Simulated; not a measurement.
```
Tc of Cu-Os-Os-Cu stack of (100) layers from its phonons
1.0
     2.71430    0.00000    0.00000
     0.00000    2.71430    0.00000
     0.00000    0.00000   35.29528
Cu Os
2 2
Direct
  0.00000 0.00000 0.16032
  0.50000 0.50000 0.31418
  0.50000 0.50000 0.21218
  0.00000 0.00000 0.26232
# method: DFT PBE, scalar-relativistic, plane waves, PAW; PAW set soft_1
# program: unnamed code
# settings of one run: cutoff 420 eV, 12×12×1 k-mesh, Methfessel-Paxton occupations, smearing width 0.2 eV, 16×16×1 scattering mesh, 3×3×1 q-mesh, PAW set soft 1
# cost: 10 runs, 53 min in all on 4 threads of Arm Neoverse V1, shared host (the runs of this entry)
# notes: Values taken over the cell’s volume include its vacuum. The program’s warnings: eigensolver not converged and symmetry narrowed by fft grid. No spin–orbit coupling, which matters for Os. The structure is a hand-built model. By the run’s own test λ is not converged in the fine mesh: it moves by 22 % between the two finest. The run’s transport test calls it not converged in the mesh; ρ(300 K) moves by 6 % in the component that moves most. In 3 of the runs shown, the last among them, the self-energy step met imaginary modes and the program fell back to plain Fourier phonons, a sign of a lattice near an instability that the q mesh may not hold. [rest of the remark cut]
# meshes: q 3×3×1, k 12×12×1, scattering 16×16×1
# coupling constant λ: 0.444
# log mean phonon energy ħω_log: 15.5 meV
# Allen–Dynes Tc at μ* = 0.1: 1.32 K
# Allen–Dynes Tc at μ* = 0.13: 0.686 K
# anisotropic Eliashberg Tc at μ* = 0.1: 2.42 K
# anisotropic Eliashberg Tc at μ* = 0.13: 1.79 K
```

[Logs are printed without paths, hosts, clocks, repeated set-up lines and the standing remarks that a program may print on its own settings, such as how far it seeks lower states.]

[Hosts, paths, dates, database ids (printed as entryN), source tags and the programs' standing remarks are cut or masked in the printed files.]
